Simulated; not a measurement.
# linear Co chain: one bond drawn out

Aim: how does the conductance of a linear Co chain fall as one bond is opened?

Main program and level: unnamed code; DFT PBE, plane waves, PAW; relaxation of a chain's period, in the first sound run; inputs show where later runs differ.

### 1. The starting structure

The cell holds 1 atom: 1 Co. Its edges and angles: a = 7.500 Å, b = 7.500 Å, c = 2.344 Å, α = 90.0°, β = 90.0°, γ = 90.0°. Vacuum lies along a and b. The structure's axis is c.

### 2. Relaxation of atoms and period

Band widths follow the bond lengths, so the chain is relaxed first. The atoms and the third cell vector are free; the box across stays fixed as vacuum. Moments are seeded so that a magnetic state can form if it lies lower. A Fermi-Dirac smearing is set since the result may be a metal. The pressure printed is a third of the stress's trace over the whole box, vacuum included; only the stress along the axis is relaxed.

The input, input.yaml:

```yaml
crystal:
  lattice:
    - [7.5, 0.0, 0.0]
    - [0.0, 7.5, 0.0]
    - [0.0, 0.0, 2.3436]
  atoms:
    - { symbol: Co, position: [0.5, 0.5, 0.0], spin: 2.0 }
magnetization:
  spin_polarized: true
kpoints:
  mp_grid: { grid: [1, 1, 35] }
scf:
  occupations: { method: fermi_dirac, width: 0.05 }
hamiltonian:
  xc: pbe
relax:
  cell: { fix: [a, b, alpha, beta, gamma] }
  max_steps: 60
```

Run with:

```sh
dft run input.yaml --threads 4 --pin off --max-ram 8192MiB --backend cpu --events-out ev --progress --plain --runs-dir out
```

Numbers of over 12 decimals in the logs are rounded to 6 here.

The program printed:

```text
Engine: dft, aarch64-unknown-linux-gnu
Pseudopotentials: kind: paw
Pseudopotential: Co, paw, valence charge 17, recommended cutoff 420 eV (normal), Co.paw
Functional definition: PBE
  parameter kappa = 0.804
  parameter beta = 0.066725
  exchange = pbe_x(kappa = kappa, mu = beta*pi^2/3)
  correlation = pbe_c(beta = beta)
Crystal: 1 atoms, lattice volume = 131.827 Å³
Basis set: ecut = 420 eV, 2551 PW (Γ), exchange–correlation on 108×108×32 points (8 copies of the dense FFT grid, shifted against one another)
Bands: 14, of which v1, the nominal top of the filled ones, is band 9 counted from 1 (8 counted from 0)
Symmetry: 16 space group operations
Space group: P4/mmm (ITA 123), of the structure as read, at distance tolerance 5.1e-5 Å
Magnetic group: BNS 123.339 (UNI 999), of the structure as read, at distance tolerance 5.1e-5 Å
k-points: 18 of 35
Non-local potential: Co, projectors of the file, l = 0: 3, l = 1: 2, l = 2: 3, l = 3: 1
PAW form: soft (Blöchl's): semilocal exchange-correlation on the pseudo side does not see the compensation charge
PAW one-centre angular grid: Co, 590 points (default); XC on 64 Gauss nodes
Initial density: superposition of atomic densities (neutral atoms: chi_scale 0, normalization atom)
Starting moments: Σ|m| = 2 μB on 1 of 1 site
Initial wavefunctions: pseudopotential atomic-orbital guess
Functional: x = pbe(κ = 0.804, μ = 0.219515), c = pbe(β = 0.066725)
SCF iter   1: F=—  HF=-5121.957083 eV  |F-HF|=—  |Δ(HF+E_count)|=         —  Δρ=3.24e-2 (↑3.24e-2 ↓8.72e-3)  dr2=1.32e0  dr2_m=3.87e-1  M=2.321 μB ∫|m|=2.327 μB  β_m=0.30  ethr=3.10e-3  ⟨swp⟩=5.2  Hψ=2929  notcnv=0
Mixer restart at iter 1: flushing history
preconditioner: auto → LDOS  [metal: Δε(μ)=0.033 eV  Ē_g=6.197 eV  σ=0.050 eV  W_gap=0.16  n_scr=20 (ndim 8)  ℏωp=9.7 eV  f_vac=0.695  D(μ)=4.23/eV (n_scr^D=24)]
spin=Collinear: LDOS preconditioning applied to the charge; magnetization (m = ρ↑ − ρ↓) channel mixes plain (no charge-response kernel on spin).
SCF iter   2: F=—  HF=-5122.360995 eV  |F-HF|=—  |Δ(HF+E_count)|=   4.04e-1  Δρ=1.81e-2 (↑1.81e-2 ↓9.92e-3)  dr2=3.67e-1  dr2_m=2.10e-1  M=2.332 μB ∫|m|=2.344 μB  β_m=0.52  ethr=3.10e-3  ⟨swp⟩=2.4  Hψ=1142  notcnv=0  defer=7
SCF iter   3: F=—  HF=-5122.819580 eV  |F-HF|=—  |Δ(HF+E_count)|=   4.59e-1  Δρ=3.49e-3 (↑3.49e-3 ↓2.59e-3)  dr2=1.77e-2  dr2_m=8.53e-3  M=2.313 μB ∫|m|=2.341 μB  β_m=0.60  ethr=2.16e-3  ⟨swp⟩=3.0  Hψ=941  notcnv=0  defer=7
SCF iter   4: F=—  HF=-5123.197334 eV  |F-HF|=—  |Δ(HF+E_count)|=         —  Δρ=2.05e-2 (↑1.70e-3 ↓2.05e-2)  dr2=8.03e-2  dr2_m=1.29e-1  M=2.313 μB ∫|m|=2.337 μB  β_m=1.00  ethr=1.04e-4  ⟨swp⟩=2.5  Hψ=1084  notcnv=0  defer=7
Mixer restart at iter 4: flushing history
SCF iter   5: F=—  HF=-5122.993379 eV  |F-HF|=—  |Δ(HF+E_count)|=   2.04e-1  Δρ=1.18e-3 (↑8.79e-4 ↓1.18e-3)  dr2=4.09e-4  dr2_m=1.15e-3  M=2.308 μB ∫|m|=2.330 μB  β_m=0.60  ethr=2.94e-4  ⟨swp⟩=2.5  Hψ=1029  notcnv=0  defer=7
SCF iter   6: F=—  HF=-5122.994340 eV  |F-HF|=—  |Δ(HF+E_count)|=   9.61e-4  Δρ=6.57e-4 (↑6.57e-4 ↓4.28e-4)  dr2=1.35e-4  dr2_m=3.03e-4  M=2.309 μB ∫|m|=2.330 μB  β_m=0.80  ethr=2.41e-6  ⟨swp⟩=2.1  Hψ=1229  notcnv=0  defer=8
SCF iter   7: F=—  HF=-5122.994691 eV  |F-HF|=—  |Δ(HF+E_count)|=   3.51e-4  Δρ=4.65e-4 (↑2.32e-4 ↓4.65e-4)  dr2=3.06e-4  dr2_m=1.91e-5  M=2.308 μB ∫|m|=2.328 μB  β_m=0.66  ethr=7.93e-7  ⟨swp⟩=2.0  Hψ=982  notcnv=0  defer=8
SCF iter   8: F=—  HF=-5122.994620 eV  |F-HF|=—  |Δ(HF+E_count)|=   7.15e-5  Δρ=3.64e-5 (↑3.64e-5 ↓3.24e-5)  dr2=8.31e-7  dr2_m=9.31e-7  M=2.308 μB ∫|m|=2.329 μB  β_m=0.83  ethr=7.93e-7  ⟨swp⟩=2.4  Hψ=940  notcnv=0  defer=8
SCF iter   9: F=—  HF=-5122.994622 eV  |F-HF|=—  |Δ(HF+E_count)|=   1.88e-6  Δρ=3.75e-6 (↑3.61e-6 ↓3.75e-6)  dr2=1.46e-8  dr2_m=6.66e-9  M=2.309 μB ∫|m|=2.329 μB  β_m=0.79  ethr=4.89e-9  ⟨swp⟩=2.0  Hψ=925  notcnv=0  defer=8
SCF iter  10: F=-5122.994622 eV  HF=-5122.994622 eV  |F-HF|=3.35e-9  |Δ(HF+E_count)|=   2.28e-8  Δρ=2.79e-6 (↑9.44e-7 ↓2.79e-6)  dr2=5.69e-9  dr2_m=2.13e-9  M=2.309 μB ∫|m|=2.329 μB  ethr=8.59e-11  ⟨swp⟩=1.9  Hψ=1578  notcnv=0
SCF 1 converged in 10 iterations: F = -5122.994622 eV  dr2 = 5.69e-9
  greatest PAW one-centre occupation: 1.003 electrons in one spin orbital (limit 2), on the Co atom at site 0 (counted from 0), in its partial waves of l = 1
relax step   1: F+E_penalty+E_count = -5122.99462154 eV  Δ(F+E_penalty+E_count) = +0.000e0 eV  max|allowed force component| = 0.000e0 eV/Å  Δτ_max = 0.0000 Å  P = -0.761 GPa  Ω = 131.827 Å³  fix = [a, b, alpha, beta, gamma]  reactions: a -0.154, b -0.154 GPa  (10 SCF iters, dr2 threshold 1.00e-7 eV, accepted)
Crystal: 1 atoms, lattice volume = 129.398 Å³
Basis set: ecut = 420 eV, 2527 PW (Γ), exchange–correlation on 108×108×32 points (8 copies of the dense FFT grid, shifted against one another)
Initial density: handed on by an earlier stage of this run
Starting moments: Σ|m| = 2 μB on 1 of 1 site; this step starts from the density that it was given
Initial wavefunctions: those handed on with the density
iter 1 solved again at ethr=4.39e-6 eV; its pass at ethr=3.10e-3 eV (dr2=7.46e-4 eV) is discarded
SCF iter   1: F=—  HF=-5123.019897 eV  |F-HF|=—  |Δ(HF+E_count)|=         —  Δρ=7.72e-4 (↑4.27e-4 ↓7.72e-4)  dr2=9.13e-4  dr2_m=1.10e-4  M=2.307 μB ∫|m|=2.326 μB  β_m=0.65  ethr=4.39e-6  ⟨swp⟩=2.2  Hψ=3415  notcnv=0
preconditioner: auto → Resta (q_TF=auto, 1.945 Å⁻¹)  ε∞=3.5  [insulator: Δε(μ)=0.138 eV  Ē_g=6.191 eV  σ=0.050 eV  W_gap=0.59  n_scr=20 (ndim 8)  ℏωp=9.8 eV  f_vac=0.718  D(μ)=1.08/eV (n_scr^D=8)  ε∞_Penn≈3.5  vacuum switching on, ρ_ref=2.8e-3 e/Å³]
spin=Collinear: Resta preconditioning applied to the charge; magnetization (m = ρ↑ − ρ↓) channel mixes plain (no charge-response kernel on spin).
SCF iter   2: F=—  HF=-5123.019701 eV  |F-HF|=—  |Δ(HF+E_count)|=   1.95e-4  Δρ=6.20e-4 (↑6.20e-4 ↓5.15e-4)  dr2=9.63e-4  dr2_m=1.33e-5  M=2.305 μB ∫|m|=2.324 μB  β_m=0.36  ethr=4.39e-6  ⟨swp⟩=2.0  Hψ=994  notcnv=0
SCF iter   3: F=—  HF=-5123.019792 eV  |F-HF|=—  |Δ(HF+E_count)|=   9.06e-5  Δρ=1.95e-4 (↑1.54e-4 ↓1.95e-4)  dr2=1.25e-4  dr2_m=1.18e-5  M=2.305 μB ∫|m|=2.324 μB  β_m=0.64  ethr=4.39e-6  ⟨swp⟩=2.0  Hψ=704  notcnv=0
SCF iter   4: F=—  HF=-5123.020188 eV  |F-HF|=—  |Δ(HF+E_count)|=   3.96e-4  Δρ=2.13e-4 (↑2.80e-5 ↓2.13e-4)  dr2=6.21e-5  dr2_m=1.54e-5  M=2.302 μB ∫|m|=2.321 μB  β_m=0.54  ethr=7.36e-7  ⟨swp⟩=2.0  Hψ=834  notcnv=0
[...]
SCF iter   4: F=—  HF=-5123.038642 eV  |F-HF|=—  |Δ(HF+E_count)|=   2.42e-4  Δρ=3.19e-4 (↑1.16e-4 ↓3.19e-4)  dr2=1.07e-4  dr2_m=2.21e-5  M=2.229 μB ∫|m|=2.255 μB  β_m=0.78  ethr=1.04e-6  ⟨swp⟩=2.0  Hψ=976  notcnv=0
SCF iter   5: F=—  HF=-5123.038628 eV  |F-HF|=—  |Δ(HF+E_count)|=   1.44e-5  Δρ=3.70e-5 (↑1.83e-5 ↓3.70e-5)  dr2=7.56e-7  dr2_m=6.82e-7  M=2.230 μB ∫|m|=2.255 μB  β_m=0.87  ethr=6.32e-7  ⟨swp⟩=2.0  Hψ=835  notcnv=0
SCF iter   6: F=—  HF=-5123.038631 eV  |F-HF|=—  |Δ(HF+E_count)|=   3.53e-6  Δρ=5.31e-6 (↑5.31e-6 ↓5.19e-6)  dr2=4.22e-8  dr2_m=8.57e-9  M=2.229 μB ∫|m|=2.255 μB  β_m=0.94  ethr=4.45e-9  ⟨swp⟩=2.0  Hψ=1007  notcnv=0
SCF iter   7: F=-5123.038631 eV  HF=-5123.038631 eV  |F-HF|=1.94e-9  |Δ(HF+E_count)|=   4.04e-8  Δρ=2.54e-6 (↑1.39e-6 ↓2.54e-6)  dr2=6.58e-9  dr2_m=1.71e-9  M=2.229 μB ∫|m|=2.255 μB  ethr=2.48e-10  ⟨swp⟩=2.5  Hψ=1688  notcnv=0
SCF 3 converged in 7 iterations: F = -5123.038631 eV  dr2 = 6.58e-9
relax step   3: F+E_penalty+E_count = -5123.03863107 eV  Δ(F+E_penalty+E_count) = -1.832e-2 eV  max|allowed force component| = 0.000e0 eV/Å  Δτ_max = 0.0000 Å  P = +0.038 GPa  Ω = 123.994 Å³  energy of the carried Pulay correction = +7.926e-4 eV  fix = [a, b, alpha, beta, gamma]  reactions: a -0.153, b -0.153 GPa  (7 SCF iters, dr2 threshold 1.00e-7 eV, accepted)
[...]
relax step   4: F+E_penalty+E_count = -5123.03987045 eV  Δ(F+E_penalty+E_count) = -1.239e-3 eV  max|allowed force component| = 0.000e0 eV/Å  Δτ_max = 0.0000 Å  P = -0.124 GPa  Ω = 125.267 Å³  energy of the carried Pulay correction = +6.605e-4 eV  fix = [a, b, alpha, beta, gamma]  reactions: a -0.153, b -0.153 GPa  (9 SCF iters, dr2 threshold 1.00e-7 eV, accepted)
[...]
relax step   5: F+E_penalty+E_count = -5123.03992483 eV  Δ(F+E_penalty+E_count) = -5.438e-5 eV  max|allowed force component| = 0.000e0 eV/Å  Δτ_max = 0.0000 Å  P = -0.103 GPa  Ω = 125.095 Å³  energy of the carried Pulay correction = +6.782e-4 eV  fix = [a, b, alpha, beta, gamma]  reactions: a -0.153, b -0.153 GPa  (8 SCF iters, dr2 threshold 1.07e-8 eV, accepted)
Basis set: ecut = 420 eV, 2463 PW (Γ), exchange–correlation on 108×108×30 points (8 copies of the dense FFT grid, shifted against one another)
Initial wavefunctions: pseudopotential atomic-orbital guess (no wavefunctions were taken with the density)
iter 1 solved again at ethr=1.92e-7 eV; its pass at ethr=3.10e-3 eV (dr2=3.26e-5 eV) is discarded
SCF iter   1: F=—  HF=-5123.039273 eV  |F-HF|=—  |Δ(HF+E_count)|=         —  Δρ=5.70e-5 (↑4.62e-5 ↓5.70e-5)  dr2=1.39e-6  dr2_m=2.36e-7  M=2.246 μB ∫|m|=2.270 μB  β_m=0.65  ethr=1.92e-7  ⟨swp⟩=3.1  Hψ=4335  notcnv=0
preconditioner: auto → Resta (q_TF=auto, 1.956 Å⁻¹)  ε∞=3.4  [insulator: Δε(μ)=0.140 eV  Ē_g=6.382 eV  σ=0.050 eV  W_gap=0.52  n_scr=20 (ndim 8)  ℏωp=10.0 eV  f_vac=0.721  D(μ)=1.17/eV (n_scr^D=8)  ε∞_Penn≈3.4  vacuum switching on, ρ_ref=3.0e-3 e/Å³]
spin=Collinear: Resta preconditioning applied to the charge; magnetization (m = ρ↑ − ρ↓) channel mixes plain (no charge-response kernel on spin).
SCF iter   2: F=—  HF=-5123.039272 eV  |F-HF|=—  |Δ(HF+E_count)|=   1.24e-6  Δρ=1.98e-5 (↑1.41e-5 ↓1.98e-5)  dr2=2.96e-7  dr2_m=2.49e-8  M=2.246 μB ∫|m|=2.270 μB  β_m=0.63  ethr=8.16e-9  ⟨swp⟩=2.8  Hψ=837  notcnv=0
SCF iter   3: F=—  HF=-5123.039272 eV  |F-HF|=—  |Δ(HF+E_count)|=   3.61e-8  Δρ=1.32e-5 (↑1.22e-5 ↓1.32e-5)  dr2=3.62e-7  dr2_m=9.02e-10  M=2.246 μB ∫|m|=2.270 μB  β_m=0.49  ethr=1.74e-9  ⟨swp⟩=2.3  Hψ=743  notcnv=0
SCF iter   4: F=—  HF=-5123.039272 eV  |F-HF|=—  |Δ(HF+E_count)|=   3.69e-8  Δρ=4.45e-6 (↑7.72e-7 ↓4.45e-6)  dr2=1.47e-8  dr2_m=6.58e-9  M=2.246 μB ∫|m|=2.270 μB  β_m=0.75  ethr=1.74e-9  ⟨swp⟩=2.3  Hψ=755  notcnv=0
SCF iter   5: F=—  HF=-5123.039272 eV  |F-HF|=—  |Δ(HF+E_count)|=   5.11e-8  Δρ=2.62e-6 (↑2.62e-6 ↓1.61e-6)  dr2=1.06e-8  dr2_m=5.61e-10  M=2.246 μB ∫|m|=2.269 μB  β_m=0.87  ethr=8.65e-11  ⟨swp⟩=2.0  Hψ=825  notcnv=0
SCF iter   6: F=—  HF=-5123.039272 eV  |F-HF|=—  |Δ(HF+E_count)|=  3.72e-10  Δρ=7.49e-7 (↑7.49e-7 ↓2.87e-7)  dr2=3.86e-10  dr2_m=1.53e-10  M=2.246 μB ∫|m|=2.269 μB  β_m=0.94  ethr=6.21e-11  ⟨swp⟩=2.0  Hψ=659  notcnv=0
SCF iter   7: F=—  HF=-5123.039272 eV  |F-HF|=—  |Δ(HF+E_count)|=   6.39e-9  Δρ=1.89e-7 (↑9.77e-8 ↓1.89e-7)  dr2=2.40e-11  dr2_m=2.13e-11  M=2.246 μB ∫|m|=2.269 μB  β_m=0.97  ethr=2.27e-12  ⟨swp⟩=2.0  Hψ=812  notcnv=0
SCF iter   8: F=—  HF=-5123.039272 eV  |F-HF|=—  |Δ(HF+E_count)|=  1.55e-10  Δρ=6.57e-8 (↑2.08e-8 ↓6.57e-8)  dr2=4.70e-12  dr2_m=1.75e-12  M=2.246 μB ∫|m|=2.269 μB  β_m=0.98  ethr=1.00e-12  ⟨swp⟩=2.0  Hψ=638  notcnv=0
SCF iter   9: F=-5123.039272 eV  HF=-5123.039272 eV  |F-HF|=2.73e-12  |Δ(HF+E_count)|=  1.64e-11  Δρ=4.95e-8 (↑1.21e-8 ↓4.95e-8)  dr2=3.16e-12  dr2_m=5.82e-13  M=2.246 μB ∫|m|=2.269 μB  ethr=1.00e-12  ⟨swp⟩=4.1  Hψ=1913  notcnv=0
SCF 6 converged in 9 iterations: F = -5123.039272 eV  dr2 = 3.16e-12
relax step   6: F+E_penalty+E_count = -5123.03927201 eV  Δ(F+E_penalty+E_count) = +6.528e-4 eV  max|allowed force component| = 0.000e0 eV/Å  Δτ_max = 0.0000 Å  P = -0.103 GPa  Ω = 125.095 Å³  fix = [a, b, alpha, beta, gamma]  reactions: a -0.153, b -0.153 GPa  stress off target by 3.32e-3 GPa on what of the cell is left free  SCF on the basis re-selected at this cell (its energy is not comparable with the rows above)  (9 SCF iters)
basis re-selected at this cell: Δ(F+E_penalty+E_count) = +6.528e-4 eV, ΔP = +0.000 GPa vs the last step (what re-selecting the basis moved, of the pressure what is left beyond the Pulay correction that the steps carried, after the strain that the cell walked since its last selection, with what the two solves' SCF thresholds leave and, on support functions, any second-order correction that the steps lacked; it is no measure of the basis error at this ecutwfc). The dense FFT grid was sized anew with the basis: this SCF ran on 54×54×15 points, the steps before it on 54×54×16, so part of this shift can come from that change (see relax.cell in the input reference). [rest of the remark cut]
SCF converged after 9 iterations
Magnetization: 2.2457 μB (9.6228 up, 7.3772 down)
Absolute magnetization: 2.2694 μB (∫|ρ↑−ρ↓|, with the PAW one-centre terms)
Spin contamination: 0.0126 ħ² per cell (⟨S²⟩ above its minimum at these occupations)
Per-site moments (μB) at R_I (Å): [(2.062752, 0.917367)]
Free energy (F): -5123.039272 eV
Harris-Foulkes:  -5123.039272 eV  (|F-HF|=2.73e-12)
Internal energy: -5123.029349 eV  (E = F + TS)
E sigma→0 (E₀):  -5123.034311 eV
Entropy (-TS):   -0.009923 eV (-9.923 meV/atom)
Fermi energy:    -2.358062 eV
--- Per-component energies (eV) ---
  E_band       = -593.996405
  E_kinetic    = 450.531634
  E_local      = -7124.904633  (includes V_loc(G=0)·N_el)
  E_nonlocal   = 464.940795
  E_hartree    = 3158.656277
  E_xc         = -154.341065
  E_vxc        = -198.677172  (∫ρ·V_xc dr)
  E_paw        = -1523.393280  (= ΣΔE_a)
  E_vpaw       = -503.199484  (= ΣTr[D̂ρ^β])
  E_aug_tail   = 0.000082  (compensation charges beyond the density's cutoff)
  E_ewald      = -394.519160
  E_smearing   = -0.009923  (= −TS)
  E_closure    = -0.000000  (closes the sum)
  Σ components = -5123.039272   (vs F -5123.039272, Δ=0.00e0)
--- Forces (eV/Å), atoms counted from 1 ---
  atom   1  Co     0.00000000     0.00000000     0.00000000
  max |Σ_I F_I| component: 4.04e-28 eV/Å
--- Stress (GPa, compression-positive) ---
       -0.152681       0.000000       0.000000
        0.000000      -0.152681       0.000000
        0.000000       0.000000      -0.003323
  P = ⅓ Tr σ = -0.1029 GPa (-1.029 kbar)
--- Relaxed structure (5 steps of the walk, 5 accepted, 1 SCFs on fresh bases) ---
  F+E_penalty+E_count = -5123.03927201 eV   max|allowed force component| = 0.000e0 eV/Å   (the final SCF, on the basis selected at the relaxed cell)
  cell:  # Å, volume = 125.0955 Å³
    - [7.5, 0.0, 0.0]
    - [0.0, 7.5, 0.0]
    - [0.0, 0.0, 2.223919]
  atoms:
    - { symbol: Co, position: [0.5, 0.5, 0.0] }
```

Elapsed: 8.2 s, on 4 threads of Arm Neoverse V1, shared host; peak memory 0.39 GiB; 29 s of CPU time.

Step by step:

| step | energy less that of the first step (eV) | largest force component (eV/Å) | pressure (GPa) | volume (Å³) |
| --- | --- | --- | --- | --- |
| 1 | 0.0000 | 0.0000 | -0.76 | 131.83 |
| 2 | -0.0257 | 0.0000 | -0.56 | 129.40 |
| 3 | -0.0440 | 0.0000 | 0.04 | 123.99 |
| 4 | -0.0452 | 0.0000 | -0.12 | 125.27 |
| 5 | -0.0453 | 0.0000 | -0.10 | 125.10 |
| 6* | -0.0446 | 0.0000 | -0.10 | 125.10 |

Relaxation steps marked * repeat the geometry before them on a plane-wave basis chosen anew for their cell, so energy and pressure can jump there.

| cell as run | before | after | change |
| --- | --- | --- | --- |
| c (Å) | 2.344 | 2.224 | -5.1 % |

The relaxed structure:

```
Co
1.0
     7.50000    0.00000    0.00000
     0.00000    7.50000    0.00000
     0.00000    0.00000    2.22392
Co
1
Direct
  0.50000 0.50000 0.00000
```

This step gave:

| Item | Value |
| --- | --- |
| energy at zero smearing | -5123.0343 eV |
| total moment | 2.246 μB |
| absolute moment | 2.269 μB |
| cell length along the wire | 2.224 Å |

Site moment by atom:

| atom | site moment (μB) |
| --- | --- |
| Co1 | 2.06 |

The cell's length comes to 2.224 Å with an absolute moment of 2.27 μB a cell.

(Part 1 of 5 ends here.)

[Logs are printed without paths, hosts, clocks, repeated set-up lines and the standing remarks that a program may print on its own settings, such as how far it seeks lower states.]

[Hosts, paths, dates, database ids (printed as entryN), source tags and the programs' standing remarks are cut or masked in the printed files.]
